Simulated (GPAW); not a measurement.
# Screening of a field by 1T-SrI2 monolayer, part 2 of 2

Aim: the dipole that a field along the normal induces in 1T-SrI2 monolayer.

GPAW 26.7.0; GPAW, PAW setups; layer in a repeated cell with vacuum, relaxation of atoms and in-plane cell (the session's first sound run).

So far. Step 5 (In a field): The dipole is now -0.0553 e Å, against 6.1e-4 in the run without a field. Step 8 (Field on): The dipole is now 0.0553 e Å, against 6.1e-4 in the run without a field.

### 9. In a field

Level of this step: GPAW, PAW setups; slab in vacuum (GPAW).

run.py reads:

```python
import json
import numpy as np
from ase import Atoms
from gpaw import GPAW, PW
from gpaw.external import ConstantElectricField

slab = Atoms(
    ['I', 'Sr', 'I'],
    positions=[
        [2.42292, 1.39887, 7.00000],
        [0.00000, 0.00000, 8.78937],
        [0.00000, 2.79775, 10.57873]],
    cell=[[4.84584, -0.0, 0.0], [-2.42292, 4.19663, 0.0], [0.0, 0.0, 17.5787]],
    pbc=[True, True, False])

slab.calc = GPAW(mode=PW(400), xc='PBE', kpts={'size': (9, 9, 1), 'gamma': True},
                 occupations={'name': 'fermi-dirac', 'width': 0.05}, nbands='160%',
                 convergence={'density': 1e-05}, maxiter=200,
                 poissonsolver={'dipolelayer': 'xy'},
                 external=ConstantElectricField(0.2, [0, 0, 1]),
                 symmetry={'tolerance': 1e-3}, txt='slab.txt')
result = {}
energy = slab.get_potential_energy()
fermi = slab.calc.get_fermi_level()
v = slab.calc.get_electrostatic_potential().mean((0, 1)) - fermi
n = slab.calc.get_pseudo_density().mean((0, 1))
L = slab.cell[2, 2]
z = np.arange(len(v)) * L / len(v)
low, high = slab.positions[:, 2].min(), slab.positions[:, 2].max()
below, above = np.interp([low - 4.8, high + 4.8], z, v)
slopes = [np.interp(x, z, np.gradient(v, z)) for x in (low - 4.8, high + 4.8)]
eps = np.array([[slab.calc.get_eigenvalues(k, s) for k in range(len(slab.calc.get_ibz_k_points()))]
                for s in range(slab.calc.get_number_of_spins())]) - fermi
top, bottom = eps[eps < 0].max(), eps[eps > 0].min()
dipole = slab.get_dipole_moment()[2]
print(f'energy {energy:.4f} eV, Fermi level {fermi:.4f} eV, dipole {dipole:.5f} e A')
print(f'potential 4.8 A off the faces, from the Fermi level: lower {below:.4f} eV, upper {above:.4f} eV')
print(f'slope of the potential there: lower {slopes[0]:.5f}, upper {slopes[1]:.5f} eV/A')
print(f'nearest levels on the mesh: {top:.4f} and {bottom:.4f} eV')
print('magnetic moment', round(slab.get_magnetic_moment(), 3))
result.update(energy=energy, fermi=fermi, dipole=dipole, below=below, above=above, slopes=slopes, edges=[top, bottom],
              z=z.tolist(), v=v.tolist(), n=n.tolist(), positions=slab.positions.tolist(),
              forces=slab.get_forces(apply_constraint=False).tolist(), moments=slab.get_magnetic_moments().tolist())
json.dump(result, open('result.json', 'w'))
```

Run with:

```
$ OMP_NUM_THREADS=1 OPENBLAS_NUM_THREADS=1 python run.py
```

What it wrote:

```text
energy -9.8554 eV, Fermi level -1.7304 eV, dipole 0.11066 e A
potential 4.8 A off the faces, from the Fermi level: lower 5.3312 eV, upper 4.3462 eV
slope of the potential there: lower -0.00016, upper 0.00006 eV/A
nearest levels on the mesh: -2.0686 and 2.3127 eV
magnetic moment 0.0
```

Elapsed: 1.9 min, on 1 thread of Intel Xeon Platinum 8259CL at 2.50GHz (Skylake/Cascade Lake), shared host; peak memory 0.34 GiB.

Electrostatic potential energy of an electron (without an applied field's), less the Fermi level, planar mean against z:

| z (Å) | electrostatic potential energy of an electron (without an applied field's), less the Fermi level, planar mean (eV) |
| --- | --- |
| 0.0 | 4.84 |
| 0.5 | 5.33 |
| 1.0 | 5.33 |
| 1.5 | 5.33 |
| 2.0 | 5.33 |
| 2.5 | 5.33 |
| 3.0 | 5.33 |
| 3.5 | 5.33 |
| 4.0 | 5.32 |
| 4.5 | 5.30 |
| 5.0 | 5.21 |
| 5.5 | 4.81 |
| 6.0 | 3.16 |
| 6.5 | -2.61 |
| 7.0 | -9.81 |
| 7.5 | -4.57 |
| 8.0 | -1.99 |
| 8.5 | -6.69 |
| 9.0 | -7.64 |
| 9.5 | -2.52 |
| 10.0 | -3.98 |
| 10.5 | -10.2 |
| 11.0 | -4.75 |
| 11.5 | 1.81 |
| 12.0 | 3.76 |
| 12.5 | 4.22 |
| 13.0 | 4.32 |
| 13.5 | 4.34 |
| 14.0 | 4.35 |
| 14.5 | 4.35 |
| 15.0 | 4.35 |
| 15.5 | 4.35 |
| 16.0 | 4.35 |
| 16.5 | 4.35 |
| 17.0 | 4.35 |

The dipole is now 0.111 e Å, against 6.1e-4 in the run without a field.

### 10. In a field

run.py, as its differences from that of step 9:

```diff
@@ -19,3 +19,3 @@
                  poissonsolver={'dipolelayer': 'xy'},
-                 external=ConstantElectricField(0.2, [0, 0, 1]),
+                 external=ConstantElectricField(0.3, [0, 0, 1]),
                  symmetry={'tolerance': 1e-3}, txt='slab.txt')
```

What it wrote:

```text
energy -9.8693 eV, Fermi level -1.7223 eV, dipole 0.16603 e A
potential 4.8 A off the faces, from the Fermi level: lower 5.5708 eV, upper 4.0930 eV
slope of the potential there: lower -0.00020, upper 0.00004 eV/A
nearest levels on the mesh: -2.0677 and 2.3007 eV
magnetic moment 0.0
```

Elapsed: 2 min, on 1 thread; peak memory 0.34 GiB.

The dipole is now 0.166 e Å, against 6.1e-4 in the run without a field.

### 11. The series

The members are put on one axis.

This step: induced dipole against applied field (GPAW 26.7.0).

Table of dipole along the normal by field:

| field (V/Å) | dipole along the normal (e·Å) |
| --- | --- |
| -0.200 | -0.111 |
| -0.100 | -0.0553 |
| -0.050 | -0.0277 |
| 0.000 | 6.1e-4 |
| 0.050 | 0.0277 |
| 0.100 | 0.0553 |
| 0.200 | 0.111 |
| 0.300 | 0.166 |

### 12. Outcome

```json
{"work function, both faces (Fermi level placed in the gap by the smearing)": "4.48 eV", "ionisation energy from the upper face (highest filled level on the mesh)": "6.91 eV", "electron affinity from the upper face (lowest empty Kohn-Sham level on the mesh)": "2.52 eV", "dipole along the normal": "6.1e-4 e Å", "induced dipole per field": "0.553 e Å per V/Å", "out-of-plane polarisability per area, α/(ε0 A)": "4.92 Å"}
```

What this shows: The field induces 0.553 e Å per V/Å, a polarisable thickness α/(ε0 A) of 4.92 Å beside 3.58 Å between the outermost nuclei. A perfect conductor would give the distance between its two image planes; a dielectric of thickness t gives t(1 - 1/ε). The levels nearest the Fermi level on the mesh lie 4.39 eV apart, so the slab is gapped there: the smearing puts the Fermi level inside the gap, and from either face the ionisation energy is the work function plus 2.4 eV. Both are Kohn-Sham levels on the mesh, and semilocal gaps are too small, so the affinity tends to come out too large and the ionisation energy too small. The induced dipole is linear in the field over this range. The starting lattice was a guess from atomic radii; the relaxation moved it by 7 %. With elements this heavy, spin-orbit coupling can move band edges by tenths of an eV. The small printed dipole stands for a step of -5.4 meV from the lower to the upper face, and the probes find -4.0 meV; values this small are near the numerical noise of both. The layer's cell and atoms come from the relaxation; spin-orbit coupling and temperature are left out.

[Logs are printed without paths, hosts, clocks, repeated set-up lines and the standing remarks that a program may print on its own settings, such as how far it seeks lower states.]

[Hosts, paths, dates, database ids (printed as entryN), source tags and the programs' standing remarks are cut or masked in the printed files.]
